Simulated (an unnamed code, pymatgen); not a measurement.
## Ti3Mo: diffraction from a script

Wanted: positions, intensities and indices of the lines of Ti3Mo. The structure is made up (other elements in a known structure type) and was relaxed with DFT (PBE) in that symmetry; it need not be stable.

Library: pymatgen 2026.9.24; kinematic powder X-ray diffraction, neutral independent atoms without anomalous dispersion, Lorentz-polarisation factor of an unpolarised beam without monochromator. For the neutron runs: kinematic powder neutron diffraction, constant wavelength, bound coherent scattering lengths of natural elements, Lorentz factor 1/(sin² θ cos θ), nuclear scattering alone.

## Run 1: Co Kα (mean) X-rays, λ = 1.79026 Å

sample.cif:

```cif
data_sample
_cell_length_a 4.06015
_cell_length_b 4.06015
_cell_length_c 4.06015
_cell_angle_alpha 90.0000
_cell_angle_beta 90.0000
_cell_angle_gamma 90.0000
_space_group_name_H-M_alt 'Pm-3m'
_space_group_IT_number 221
loop_
_space_group_symop_operation_xyz
  'x,y,z'
  '-x,-y,-z'
  '-y,x,z'
  'y,-x,-z'
  '-x,-y,z'
  'x,y,-z'
  'y,-x,z'
  '-y,x,-z'
  'x,-y,-z'
  '-x,y,z'
  '-y,-x,-z'
  'y,x,z'
  '-x,y,-z'
  'x,-y,z'
  'y,x,-z'
  '-y,-x,z'
  'z,x,y'
  '-z,-x,-y'
  'z,-y,x'
  '-z,y,-x'
  'z,-x,-y'
  '-z,x,y'
  'z,y,-x'
  '-z,-y,x'
  '-z,x,-y'
  'z,-x,y'
  '-z,-y,-x'
  'z,y,x'
  '-z,-x,y'
  'z,x,-y'
  '-z,y,x'
  'z,-y,-x'
  'y,z,x'
  '-y,-z,-x'
  'x,z,-y'
  '-x,-z,y'
  '-y,z,-x'
  'y,-z,x'
  '-x,z,y'
  'x,-z,-y'
  '-y,-z,x'
  'y,z,-x'
  '-x,-z,-y'
  'x,z,y'
  'y,-z,-x'
  '-y,z,x'
  'x,-z,y'
  '-x,z,-y'
loop_
_atom_site_label
_atom_site_type_symbol
_atom_site_fract_x
_atom_site_fract_y
_atom_site_fract_z
_atom_site_occupancy
  Mo1 Mo 0.000000 0.000000 0.000000 1
  Ti1 Ti 0.500000 0.500000 0.000000 1
```

File run.py:

```python
from pymatgen.analysis.diffraction.xrd import XRDCalculator
from pymatgen.io.cif import CifParser

s = CifParser("sample.cif", occupancy_tolerance=1.01).parse_structures(primitive=False)[0]
print(s.composition.formula, "|", len(s), "sites | density %.3f g/cm^3" % s.density)
calc = XRDCalculator(wavelength="CoKa")
pat = calc.get_pattern(s, two_theta_range=(10, 120))
rows = sorted(zip(pat.y, pat.x, pat.d_hkls, pat.hkls), key=lambda r: -r[0])[:25]
print("the strongest lines\n     I   2theta       d  hkl")
for i, tt, d, hkls in rows:
    print("%6.1f %8.3f %7.4f  " % (i, tt, d) + " ".join("(" + " ".join(map(str, h["hkl"])) + ")x%d" % h["multiplicity"] for h in hkls))
```

```console
$ python run.py
```

```text
Ti3 Mo1 | 4 sites | density 5.943 g/cm^3
the strongest lines
     I   2theta       d  hkl
 100.0   44.898  2.3441  (1 1 1)x8
  46.9   52.327  2.0301  (2 0 0)x6
  38.0   93.975  1.2242  (3 1 1)x24
  28.9   77.155  1.4355  (2 2 0)x12
  14.5   25.473  4.0602  (1 0 0)x6
  12.0   36.334  2.8710  (1 1 0)x12
  11.8   99.587  1.1721  (2 2 2)x8
   6.2   59.073  1.8158  (2 1 0)x24
   4.7   65.372  1.6575  (2 1 1)x24
   4.4  111.159  1.0851  (3 2 1)x48
   3.3   82.814  1.3534  (3 0 0)x6 (2 2 1)x24
   2.4   88.402  1.2839  (3 1 0)x24
   2.1  105.293  1.1261  (3 2 0)x24
```

It took 2 s on 4 threads of AMD EPYC 7R13 Processor (Zen 3), with other jobs on the host, peak memory 0.16 GiB.

13 lines are printed; the strongest is 111 at 44.90° (d = 2.344 Å).

## Run 2: neutrons of λ = 1.225 Å

run.py:

```python
from pymatgen.analysis.diffraction.neutron import NDCalculator
from pymatgen.core import Structure

s = Structure.from_file("sample.cif")
print(s.composition.formula, "|", len(s), "sites | density %.3f g/cm^3" % s.density)
calc = NDCalculator(wavelength=1.225)
pat = calc.get_pattern(s, two_theta_range=(0, 90))
print("2theta      d       I   hkl x multiplicity")
for tt, d, i, hkls in zip(pat.x, pat.d_hkls, pat.y, pat.hkls):
    if i >= 2:
        print("%7.3f %7.4f %7.2f  " % (tt, d, i) + " ".join("(" + " ".join(map(str, h["hkl"])) + ")x%d" % h["multiplicity"] for h in hkls))
```

```console
$ python run.py
```

```text
Ti3 Mo1 | 4 sites | density 5.943 g/cm^3
2theta      d       I   hkl x multiplicity
 17.353  4.0602   98.83  (1 0 0)x6
 24.637  2.8710  100.00  (1 1 0)x12
 30.293  2.3441    5.65  (1 1 1)x8
 35.121  2.0301    3.22  (2 0 0)x6
 39.428  1.8158   83.02  (2 1 0)x24
 43.372  1.6575   70.09  (2 1 1)x24
 50.515  1.4355    3.39  (2 2 0)x12
 53.817  1.3534   60.87  (3 0 0)x6 (2 2 1)x24
 56.986  1.2839   44.46  (3 1 0)x24
 60.044  1.2242    5.16  (3 1 1)x24
 65.902  1.1261   35.82  (3 2 0)x24
 68.729  1.0851   67.63  (3 2 1)x48
 76.924  0.9847   58.72  (3 2 2)x24 (4 1 0)x24
 79.588  0.9570   42.38  (4 1 1)x24 (3 3 0)x12
 82.229  0.9315    3.43  (3 3 1)x24
 84.854  0.9079    3.33  (4 2 0)x24
 87.468  0.8860   51.51  (4 2 1)x48
```

It took 2 s on 4 threads of AMD EPYC 7R13 Processor (Zen 3), with other jobs on the host, peak memory 0.16 GiB.

17 lines are printed; the strongest is 110 at 24.64° (d = 2.871 Å).

## Run 3: Cu Kα1 X-rays, λ = 1.54056 Å

POSCAR:

```
sample
1.0
    4.0601456200     0.0000000000     0.0000000000
    0.0000000000     4.0601456200     0.0000000000
    0.0000000000     0.0000000000     4.0601456200
Mo Ti
1 3
Direct
0.00000000 0.00000000 0.00000000
0.50000000 0.50000000 0.00000000
0.50000000 0.00000000 0.50000000
0.00000000 0.50000000 0.50000000
```

File run.py:

```python
from pymatgen.analysis.diffraction.xrd import XRDCalculator
from pymatgen.core import Structure

s = Structure.from_file("POSCAR")
print(s.composition.formula, "|", len(s), "sites | density %.3f g/cm^3" % s.density)
calc = XRDCalculator(wavelength="CuKa1")
pat = calc.get_pattern(s, two_theta_range=(5, 90))
print("two_theta,d_spacing,intensity,reflections")
for tt, d, i, hkls in zip(pat.x, pat.d_hkls, pat.y, pat.hkls):
    if i < 0.1:
        continue
    print(f"{tt:.3f},{d:.4f},{i:.2f}," + " ".join("(" + " ".join(map(str, h["hkl"])) + ")x%d" % h["multiplicity"] for h in hkls))
```

```console
$ python run.py
```

```text
Ti3 Mo1 | 4 sites | density 5.943 g/cm^3
two_theta,d_spacing,intensity,reflections
21.873,4.0601,14.03,(1 0 0)x6
31.126,2.8710,11.83,(1 1 0)x12
38.368,2.3441,100.00,(1 1 1)x8
44.597,2.0301,47.46,(2 0 0)x6
50.203,1.8158,6.32,(2 1 0)x24
55.383,1.6575,4.75,(2 1 1)x24
64.905,1.4355,28.57,(2 2 0)x12
69.382,1.3534,3.17,(3 0 0)x6 (2 2 1)x24
73.731,1.2839,2.18,(3 1 0)x24
77.985,1.2242,32.88,(3 1 1)x24
82.173,1.1721,9.55,(2 2 2)x8
86.320,1.1261,1.57,(3 2 0)x24
```

Time and hardware: 3.3 s on 4 threads of AMD EPYC 7R13 Processor (Zen 3), on a shared host, peak memory 0.17 GiB.

12 lines are printed; the strongest is 111 at 38.37° (d = 2.344 Å).

**Reading.** The cell of run 1 is cubic, Pm-3m. In the true structure no condition holds for general hkl: the lattice is primitive. The space group sets no further condition on zones or rows. Absences alone leave P23, Pm-3, P432, P-43m and Pm-3m; intensities must choose among them.

[Logs are printed without paths, hosts, clocks, repeated set-up lines and the standing remarks that a program may print on its own settings, such as how far it seeks lower states.]

[A formula made up here can match a known compound.]
